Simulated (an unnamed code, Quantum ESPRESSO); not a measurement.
# Complex bands of CaF2, fluorite type, lattice constant set to 5.417 Å, part 2 of 4

How good a tunnel barrier is CaF2, fluorite type, lattice constant set to 5.417 Å?

Quantum ESPRESSO 7.5; plane-wave DFT, LDA, GBRV ultrasoft pseudopotentials; cross-check by the unnamed code with PAW datasets.

So far. Step 2 (Self-consistent run): The run needed 10 iterations to bring the estimated error under 1e-09 Ry.

### 3. Complex bands with pwcond.x

Level of this step: complex band structure by pwcond; plane-wave DFT, LDA, GBRV ultrasoft pseudopotentials (Quantum ESPRESSO).

ikind = 0 solves one period of the crystal for all kz, real and complex, at each energy and k across. ewind and epsproj trim the two-dimensional plane-wave basis; nz1 sets the subslabs.

cbs.in reads:

```
&inputcond
  outdir = './out'
  prefixl = 'scf'
  band_file = 'cbs'
  ikind = 0
  ewind = 4.0
  epsproj = 1e-05
  nz1 = 7
  energy0 = 9.9
  denergy = -0.3
/
4
  0.00000000 0.00000000 1.00000000
  0.50000000 0.00000000 1.00000000
  0.50000000 0.50000000 1.00000000
  0.25000000 0.00000000 1.00000000
41
```

Started as:

```
> OMP_NUM_THREADS=1 mpirun -n 2 pwcond.x -in cbs.in > cbs.out
```

Output:

```text
[banner, memory and clock lines left out]
Program PWCOND v.7.5 starts

          URL

     ./out/scf.save/

     IMPORTANT: XC functional enforced from input :
     Exchange-correlation= PZ
                           (   1   1   0   0   0   0   0)
     Any further DFT definition will be discarded
     Please, verify this is what you really want

     Check: negative core charge=   -0.000001
     Reading collected, re-writing distributed wavefunctions

===== INPUT FILE containing the left lead =====

     GEOMETRY:

     lattice parameter (alat)  =       7.2384  a.u.
     the volume                =     536.3436 (a.u.)^3
     the cross section         =      52.3945 (a.u.)^2
     l of the unit cell        =       1.4142 (alat)
     number of atoms/cell      =            6
     number of atomic types    =            2

     crystal axes: (cart. coord. in units of alat)
               a(1) = (  1.0000  0.0000  0.0000 )
               a(2) = (  0.0000  1.0000  0.0000 )
               a(3) = (  0.0000  0.0000  1.4142 )

   Cartesian axes

     site n.     atom                  positions (alat units)
          1        Ca     tau(  1)=(  0.0000  0.0000  1.4142  )
          2        F      tau(  2)=(  0.5000  0.0000  0.3536  )
          3        F      tau(  3)=(  0.0000  0.5000  0.3536  )
          4        Ca     tau(  4)=(  0.5000  0.5000  0.7071  )
          5        F      tau(  5)=(  0.5000  0.0000  1.0607  )
          6        F      tau(  6)=(  0.0000  0.5000  1.0607  )

     nr1s                      =           30
     nr2s                      =           30
     nr3s                      =           45
     nr1sx                     =           30
     nr2sx                     =           30
     nr3sx                     =           45
     nr1                       =           36
     nr2                       =           36
     nr3                       =           48
     nr1x                      =           36
     nr2x                      =           36
     nr3x                      =           48

 _______________________________
  Radii of nonlocal spheres:

     type       ibeta     ang. mom.          radius (alat units)
       Ca         1         0                    0.2780
       Ca         2         0                    0.2780
       Ca         3         1                    0.2780
       Ca         4         1                    0.2780
       Ca         5         2                    0.2780
       Ca         6         2                    0.2780
       F          1         0                    0.1951
       F          2         0                    0.1951
       F          3         1                    0.1951
       F          4         1                    0.1951
----- General information -----

----- Complex band structure calculation -----

     nrx                       =           30
     nry                       =           30
     nz1                       =            7

     energy0               =         9.9E+00
     denergy               =        -3.0E-01
     nenergy               =         41
     ecut2d                =         4.0E+01
     ewind                 =         4.0E+00
     epsproj               =         1.0E-05

     number of k_|| points=    4
                       cryst. coord.
        k(    1) = (   0.0000000   0.0000000), wk =   0.2500000
        k(    2) = (   0.5000000   0.0000000), wk =   0.2500000
        k(    3) = (   0.5000000   0.5000000), wk =   0.2500000
        k(    4) = (   0.2500000   0.0000000), wk =   0.2500000
----- Information about left lead -----

     nocros                   =           18
     noins                    =           50
     norb                     =           86
     norbf                    =           86
     nrz                      =           45

      iorb      type   ibeta   ang. mom.   m       position (alat)
        1        1       1        0        1   taunew(   1)=(  0.0000  0.0000  0.0000)
        2        1       2        0        1   taunew(   2)=(  0.0000  0.0000  0.0000)
        3        1       3        1        1   taunew(   3)=(  0.0000  0.0000  0.0000)
        4        1       3        1        2   taunew(   4)=(  0.0000  0.0000  0.0000)
        5        1       3        1        3   taunew(   5)=(  0.0000  0.0000  0.0000)
        6        1       4        1        1   taunew(   6)=(  0.0000  0.0000  0.0000)
        7        1       4        1        2   taunew(   7)=(  0.0000  0.0000  0.0000)
        8        1       4        1        3   taunew(   8)=(  0.0000  0.0000  0.0000)
        9        1       5        2        1   taunew(   9)=(  0.0000  0.0000  0.0000)
       10        1       5        2        2   taunew(  10)=(  0.0000  0.0000  0.0000)
       11        1       5        2        3   taunew(  11)=(  0.0000  0.0000  0.0000)
       12        1       5        2        4   taunew(  12)=(  0.0000  0.0000  0.0000)
       13        1       5        2        5   taunew(  13)=(  0.0000  0.0000  0.0000)
       14        1       6        2        1   taunew(  14)=(  0.0000  0.0000  0.0000)
       15        1       6        2        2   taunew(  15)=(  0.0000  0.0000  0.0000)
       16        1       6        2        3   taunew(  16)=(  0.0000  0.0000  0.0000)
       17        1       6        2        4   taunew(  17)=(  0.0000  0.0000  0.0000)
       18        1       6        2        5   taunew(  18)=(  0.0000  0.0000  0.0000)
       19        2       1        0        1   taunew(  19)=(  0.5000  0.0000  0.3536)
       20        2       2        0        1   taunew(  20)=(  0.5000  0.0000  0.3536)
       21        2       3        1        1   taunew(  21)=(  0.5000  0.0000  0.3536)
       22        2       3        1        2   taunew(  22)=(  0.5000  0.0000  0.3536)
       23        2       3        1        3   taunew(  23)=(  0.5000  0.0000  0.3536)
       24        2       4        1        1   taunew(  24)=(  0.5000  0.0000  0.3536)
       25        2       4        1        2   taunew(  25)=(  0.5000  0.0000  0.3536)
       26        2       4        1        3   taunew(  26)=(  0.5000  0.0000  0.3536)
       27        2       1        0        1   taunew(  27)=(  0.0000  0.5000  0.3536)
       28        2       2        0        1   taunew(  28)=(  0.0000  0.5000  0.3536)
       29        2       3        1        1   taunew(  29)=(  0.0000  0.5000  0.3536)
       30        2       3        1        2   taunew(  30)=(  0.0000  0.5000  0.3536)
       31        2       3        1        3   taunew(  31)=(  0.0000  0.5000  0.3536)
       32        2       4        1        1   taunew(  32)=(  0.0000  0.5000  0.3536)
       33        2       4        1        2   taunew(  33)=(  0.0000  0.5000  0.3536)
       34        2       4        1        3   taunew(  34)=(  0.0000  0.5000  0.3536)
       35        1       1        0        1   taunew(  35)=(  0.5000  0.5000  0.7071)
       36        1       2        0        1   taunew(  36)=(  0.5000  0.5000  0.7071)
       37        1       3        1        1   taunew(  37)=(  0.5000  0.5000  0.7071)
       38        1       3        1        2   taunew(  38)=(  0.5000  0.5000  0.7071)
       39        1       3        1        3   taunew(  39)=(  0.5000  0.5000  0.7071)
       40        1       4        1        1   taunew(  40)=(  0.5000  0.5000  0.7071)
       41        1       4        1        2   taunew(  41)=(  0.5000  0.5000  0.7071)
       42        1       4        1        3   taunew(  42)=(  0.5000  0.5000  0.7071)
       43        1       5        2        1   taunew(  43)=(  0.5000  0.5000  0.7071)
       44        1       5        2        2   taunew(  44)=(  0.5000  0.5000  0.7071)
       45        1       5        2        3   taunew(  45)=(  0.5000  0.5000  0.7071)
       46        1       5        2        4   taunew(  46)=(  0.5000  0.5000  0.7071)
       47        1       5        2        5   taunew(  47)=(  0.5000  0.5000  0.7071)
       48        1       6        2        1   taunew(  48)=(  0.5000  0.5000  0.7071)
       49        1       6        2        2   taunew(  49)=(  0.5000  0.5000  0.7071)
       50        1       6        2        3   taunew(  50)=(  0.5000  0.5000  0.7071)
       51        1       6        2        4   taunew(  51)=(  0.5000  0.5000  0.7071)
       52        1       6        2        5   taunew(  52)=(  0.5000  0.5000  0.7071)
       53        2       1        0        1   taunew(  53)=(  0.5000  0.0000  1.0607)
       54        2       2        0        1   taunew(  54)=(  0.5000  0.0000  1.0607)
       55        2       3        1        1   taunew(  55)=(  0.5000  0.0000  1.0607)
       56        2       3        1        2   taunew(  56)=(  0.5000  0.0000  1.0607)
       57        2       3        1        3   taunew(  57)=(  0.5000  0.0000  1.0607)
       58        2       4        1        1   taunew(  58)=(  0.5000  0.0000  1.0607)
       59        2       4        1        2   taunew(  59)=(  0.5000  0.0000  1.0607)
       60        2       4        1        3   taunew(  60)=(  0.5000  0.0000  1.0607)
       61        2       1        0        1   taunew(  61)=(  0.0000  0.5000  1.0607)
       62        2       2        0        1   taunew(  62)=(  0.0000  0.5000  1.0607)
       63        2       3        1        1   taunew(  63)=(  0.0000  0.5000  1.0607)
       64        2       3        1        2   taunew(  64)=(  0.0000  0.5000  1.0607)
       65        2       3        1        3   taunew(  65)=(  0.0000  0.5000  1.0607)
       66        2       4        1        1   taunew(  66)=(  0.0000  0.5000  1.0607)
       67        2       4        1        2   taunew(  67)=(  0.0000  0.5000  1.0607)
       68        2       4        1        3   taunew(  68)=(  0.0000  0.5000  1.0607)
       69        1       1        0        1   taunew(  69)=(  0.0000  0.0000  1.4142)
       70        1       2        0        1   taunew(  70)=(  0.0000  0.0000  1.4142)
       71        1       3        1        1   taunew(  71)=(  0.0000  0.0000  1.4142)
       72        1       3        1        2   taunew(  72)=(  0.0000  0.0000  1.4142)
       73        1       3        1        3   taunew(  73)=(  0.0000  0.0000  1.4142)
       74        1       4        1        1   taunew(  74)=(  0.0000  0.0000  1.4142)
       75        1       4        1        2   taunew(  75)=(  0.0000  0.0000  1.4142)
       76        1       4        1        3   taunew(  76)=(  0.0000  0.0000  1.4142)
       77        1       5        2        1   taunew(  77)=(  0.0000  0.0000  1.4142)
       78        1       5        2        2   taunew(  78)=(  0.0000  0.0000  1.4142)
       79        1       5        2        3   taunew(  79)=(  0.0000  0.0000  1.4142)
       80        1       5        2        4   taunew(  80)=(  0.0000  0.0000  1.4142)
       81        1       5        2        5   taunew(  81)=(  0.0000  0.0000  1.4142)
       82        1       6        2        1   taunew(  82)=(  0.0000  0.0000  1.4142)
       83        1       6        2        2   taunew(  83)=(  0.0000  0.0000  1.4142)
       84        1       6        2        3   taunew(  84)=(  0.0000  0.0000  1.4142)
       85        1       6        2        4   taunew(  85)=(  0.0000  0.0000  1.4142)
       86        1       6        2        5   taunew(  86)=(  0.0000  0.0000  1.4142)
 ngper, shell number =          177          27
 ngper, n2d =          177         122
---  E-Ef =    9.9000000  k =    0.0000000   0.0000000
---  ie =          1  ik =          1
 Nchannels of the left tip =            3
 Right moving states:
   k1(2pi/a)   k2(2pi/a)   E-Ef (eV)
   0.2403010  -0.0000000   9.9000000
  -0.3141597   0.0000000   9.9000000
  -0.4167734   0.0000000   9.9000000
 Left moving states:
   k1(2pi/a)   k2(2pi/a)   E-Ef (eV)
  -0.2403010  -0.0000000   9.9000000
   0.3141597   0.0000000   9.9000000
   0.4167734   0.0000000   9.9000000

---  E-Ef =    9.6000000  k =    0.0000000   0.0000000
---  ie =          2  ik =          1
 Nchannels of the left tip =            3
 Right moving states:
   k1(2pi/a)   k2(2pi/a)   E-Ef (eV)
   0.0558386  -0.0000000   9.6000000
  -0.4599293   0.0000000   9.6000000
   0.4949557   0.0000000   9.6000000
 Left moving states:
   k1(2pi/a)   k2(2pi/a)   E-Ef (eV)
  -0.0558386  -0.0000000   9.6000000
   0.4599293   0.0000000   9.6000000
  -0.4949557  -0.0000000   9.6000000
[... further energies and points left out ...]
---  E-Ef =   -1.8000000  k =    0.2500000   0.0000000
---  ie =         40  ik =          4
 Nchannels of the left tip =            3
 Right moving states:
   k1(2pi/a)   k2(2pi/a)   E-Ef (eV)
   0.2182031  -0.0000000  -1.8000000
   0.3713915  -0.0000000  -1.8000000
  -0.4012403   0.0000000  -1.8000000
 Left moving states:
   k1(2pi/a)   k2(2pi/a)   E-Ef (eV)
  -0.2182031   0.0000000  -1.8000000
  -0.3713915   0.0000000  -1.8000000
   0.4012403   0.0000000  -1.8000000

---  E-Ef =   -2.1000000  k =    0.2500000   0.0000000
---  ie =         41  ik =          4
 Nchannels of the left tip =            2
 Right moving states:
   k1(2pi/a)   k2(2pi/a)   E-Ef (eV)
   0.1353202   0.0000000  -2.1000000
   0.3434164  -0.0000000  -2.1000000
 Left moving states:
   k1(2pi/a)   k2(2pi/a)   E-Ef (eV)
  -0.1353202   0.0000000  -2.1000000
  -0.3434164   0.0000000  -2.1000000

Note: The following floating-point exceptions are signalling: IEEE_UNDERFLOW_FLAG IEEE_DENORMAL
Note: The following floating-point exceptions are signalling: IEEE_UNDERFLOW_FLAG IEEE_DENORMAL
```

Read from the output:

| Property | Result |
| --- | --- |
| peak of the smallest κ at the zone centre | 0.505 Å⁻¹ |
| energy of the peak at the zone centre | 3.3 eV |
| peak of the smallest κ at (1/2, 0) | 0.7 Å⁻¹ |
| peak of the smallest κ at (1/2, 1/2) | 0.855 Å⁻¹ |
| peak of the smallest κ at (1/4, 0) | 0.597 Å⁻¹ |

K across = (0, 0) in the cell's reciprocal vectors; values within 0.0025 1/Å of each other count once, columns are sorted by size at each energy, a dash where no further value was kept. Table of Im kz of the slowest decaying states by energy, zero at the highest filled level of the SCF mesh:

| energy (eV) | decay 1 (Å⁻¹) | decay 2 (Å⁻¹) | decay 3 (Å⁻¹) |
| --- | --- | --- | --- |
| -2.10 | 0.934 | 1.36 | 1.38 |
| -1.80 | 0.933 | 1.35 | 1.36 |
| -1.50 | 0.339 | 0.913 | 1.33 |
| -1.20 | 0.446 | 0.875 | 1.32 |
| -0.90 | 0.465 | 0.813 | 1.30 |
| -0.60 | 0.394 | 0.708 | 1.29 |
| -0.30 | 0.391 | 1.27 | 1.85 |
| 0.00 | 0.198 | 0.58 | 1.26 |
| 0.30 | 0.236 | 0.281 | 0.731 |
| 0.60 | 0.324 | 0.337 | 0.821 |
| 0.90 | 0.379 | 0.386 | 0.886 |
| 1.20 | 0.412 | 0.433 | 0.936 |
| 1.50 | 0.438 | 0.47 | 0.977 |
| 1.80 | 0.459 | 0.501 | 1.01 |
| 2.10 | 0.475 | 0.527 | 1.04 |
| 2.40 | 0.488 | 0.549 | 1.06 |
| 2.70 | 0.497 | 0.566 | 1.08 |
| 3.00 | 0.503 | 0.581 | 1.05 |
| 3.30 | 0.505 | 0.593 | 1.03 |
| 3.60 | 0.505 | 0.603 | 1.01 |
| 4.20 | 0.494 | 0.616 | 0.955 |
| 4.50 | 0.483 | 0.619 | 0.925 |
| 4.80 | 0.468 | 0.62 | 0.893 |
| 5.10 | 0.449 | 0.62 | 0.859 |
| 5.40 | 0.425 | 0.617 | 0.823 |
| 5.70 | 0.395 | 0.613 | 0.783 |
| 6.00 | 0.357 | 0.606 | 0.74 |
| 6.30 | 0.309 | 0.597 | 0.691 |
| 6.60 | 0.244 | 0.586 | 0.637 |
| 6.90 | 0.143 | 0.572 | 0.764 |
| 7.20 | 0.496 | 0.555 | 0.74 |
| 7.50 | 0.394 | 0.534 | 0.714 |
| 8.10 | 0.479 | 0.651 | 0.738 |
| 8.40 | 0.442 | 0.611 | 0.635 |
| 8.70 | 0.12 | 0.395 | 0.501 |
| 9.00 | 0.084 | 0.29 | 0.332 |
| 9.30 | 0.24 | 0.371 | 1.05 |
| 9.60 | 0.457 | 1.02 | 1.67 |
| 9.90 | 0.504 | 0.984 | 1.65 |

K across = (0, 0) in the cell's reciprocal vectors. The Re kz of states that move upwards by energy, zero at the highest filled level of the SCF mesh:

```
energy (eV)  channel 1 (Å⁻¹)  channel 2 (Å⁻¹)  channel 3 (Å⁻¹)  channel 4 (Å⁻¹)
      -2.10            0.205            0.466            0.477            0.477
      -1.20           -0.573           -0.431                -                -
      -0.30           -0.253          -0.0761            0.366            0.366
       0.00          -0.0143                -                -                -
       0.60                -                -                -                -
       1.20                -                -                -                -
       2.10                -                -                -                -
       3.00                -                -                -                -
       3.90                -                -                -                -
       4.80                -                -                -                -
       5.70                -                -                -                -
       6.60                -                -                -                -
       7.20            0.149                -                -                -
       8.10            0.259            0.423                -                -
       9.00                -                -                -                -
       9.90           -0.483           -0.364            0.279                -
```

K across = (1/2, 0) in the cell's reciprocal vectors; values within 0.0025 1/Å of each other count once, columns are sorted by size at each energy, a dash where no further value was kept. Table of Im kz of the slowest decaying states by energy, zero at the highest filled level of the SCF mesh:

| energy (eV) | decay 1 (Å⁻¹) | decay 2 (Å⁻¹) | decay 3 (Å⁻¹) |
| --- | --- | --- | --- |
| -2.10 | 0.575 | 0.578 | 0.583 |
| -1.50 | 0.09 | 1.75 | 1.82 |
| -0.90 | 0.063 | 0.236 | 0.245 |
| -0.30 | 0.569 | 0.635 | - |
| 0.00 | 0.237 | 0.668 | 0.729 |
| 0.30 | 0.35 | 0.74 | 0.801 |
| 0.90 | 0.478 | 0.843 | 0.902 |
| 1.20 | 0.522 | 0.881 | 0.938 |
| 1.80 | 0.586 | 0.94 | 0.991 |
| 2.40 | 0.631 | 0.982 | 1.02 |
| 3.00 | 0.663 | 1.01 | 1.03 |
| 3.60 | 0.685 | 1.03 | 1.03 |
| 4.20 | 0.697 | 1.01 | 1.05 |
| 4.80 | 0.7 | 0.972 | 1.06 |
| 5.40 | 0.692 | 0.93 | 1.06 |
| 6.00 | 0.669 | 0.886 | 1.05 |
| 6.60 | 0.623 | 0.848 | 1.04 |
| 6.90 | 0.59 | 0.832 | 1.03 |
| 7.50 | 0.496 | 0.809 | 1.01 |
| 8.10 | 0.35 | 0.799 | 0.963 |
| 8.70 | 0.816 | 0.882 | 0.917 |
| 9.30 | 0.547 | 0.556 | 0.587 |
| 9.90 | 0.096 | 0.961 | 1.07 |

K across = (1/2, 1/2) in the cell's reciprocal vectors; values within 0.0025 1/Å of each other count once, columns are sorted by size at each energy, a dash where no further value was kept. The Im kz of the slowest decaying states by energy, zero at the highest filled level of the SCF mesh:

```
energy (eV)  decay 1 (Å⁻¹)  decay 2 (Å⁻¹)  decay 3 (Å⁻¹)
      -2.10          0.407           1.25           1.84
      -1.80          0.195           1.17           1.82
      -1.50          0.295          0.299           1.08
      -1.20           0.44          0.969              -
      -0.90          0.533          0.819           1.75
      -0.60          0.579          0.603              -
      -0.30          0.174          0.657           1.70
       0.00          0.353          0.702           1.67
       0.30          0.453          0.617           0.74
       0.60          0.525          0.771          0.788
       0.90          0.581          0.798          0.894
       1.20          0.626          0.821          0.969
       1.50          0.663           0.84           1.03
       1.80          0.695          0.856           1.07
       2.10          0.722          0.869           1.11
       2.40          0.746          0.879           1.13
       2.70          0.767          0.886           1.16
       3.00          0.786          0.891           1.18
       3.30          0.802          0.893           1.19
       3.60          0.816          0.892           1.20
       4.20          0.841          0.881           1.22
       4.50          0.851           0.87           1.23
       4.80          0.855          0.861           1.23
       5.10          0.836          0.869           1.23
       5.40          0.812          0.877           1.23
       5.70          0.783          0.884           1.23
       6.00          0.748          0.891           1.21
       6.30          0.706          0.897           1.20
       6.60          0.656          0.903           1.18
       6.90          0.596          0.908           1.17
       7.20           0.52          0.914           1.16
       7.50          0.419          0.919           1.13
       8.10           0.93           1.04           1.11
       8.40          0.171          0.174          0.935
       8.70          0.273          0.922           0.94
       9.00          0.296          0.848          0.945
       9.30          0.277          0.516           0.95
       9.60          0.199          0.954           1.02
       9.90          0.957          0.978           1.00
```

(Part 2 of 4 ends here.)

[Logs are printed without paths, hosts, clocks, repeated set-up lines and the standing remarks that a program may print on its own settings, such as how far it seeks lower states.]

[Hosts, paths, dates, database ids (printed as entryN), source tags and the programs' standing remarks are cut or masked in the printed files.]

[Maps of the electrostatic potential energy from the unnamed code leave out the sawtooth potential of an applied field or a dipole correction, so their vacuum need not be flat; planar profiles and work functions include it.]
